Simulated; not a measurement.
Entries from a set of simulations; values are calculated unless marked as measured.

```
! title: The 2H-MoSTe bilayer (2H stacking) between two gates
! method: plane-wave DFT, PBE-D3(BJ), built-in PAW (and 1 further level or step)
! program: unnamed code
! settings of one run: cutoff 420 eV, 24×24×1 k-mesh, Fermi-Dirac occupations, smearing width 0.02585 eV, 2 layers, stack 2H-MoSTe bilayer (2H stacking), gates two, opposite, displacement field 0, PAW set soft 2, distance from the layer to a gate 5 Å
! cost: 9 runs, 38 min in all on 4 threads of AMD EPYC (Zen 3), shared host (the runs of this entry)
! notes: The program’s warnings: xc potential rough in thin density. Spin-orbit coupling is left out, which matters for the bands of elements this heavy.
! gap with uncharged gates: 0.0554 eV
! electrostatic distance between the gates: 7.68 Å
! geometric distance between the gates: 19.8 Å
! gap at 3.62 V/nm: none
CELL_PARAMETERS angstrom
3.32398 0.00000 0.00000
-1.66199 2.87865 0.00000
0.00000 0.00000 49.93290
ATOMIC_POSITIONS crystal
Te 0.33333 0.66667 0.40154
Mo 0.00000 0.00000 0.43983
S 0.33333 0.66667 0.46943
Te 0.00000 0.00000 0.53057
Mo 0.33333 0.66667 0.56892
S 0.00000 0.00000 0.59846
```

[Logs are printed without paths, hosts, clocks, repeated set-up lines and the standing remarks that a program may print on its own settings, such as how far it seeks lower states.]

[Hosts, paths, dates, database ids (printed as entryN), source tags and the programs' standing remarks are cut or masked in the printed files.]

[Maps of the electrostatic potential energy from the program leave out the sawtooth potential of an applied field or a dipole correction, so their vacuum need not be flat; planar profiles and work functions include it.]
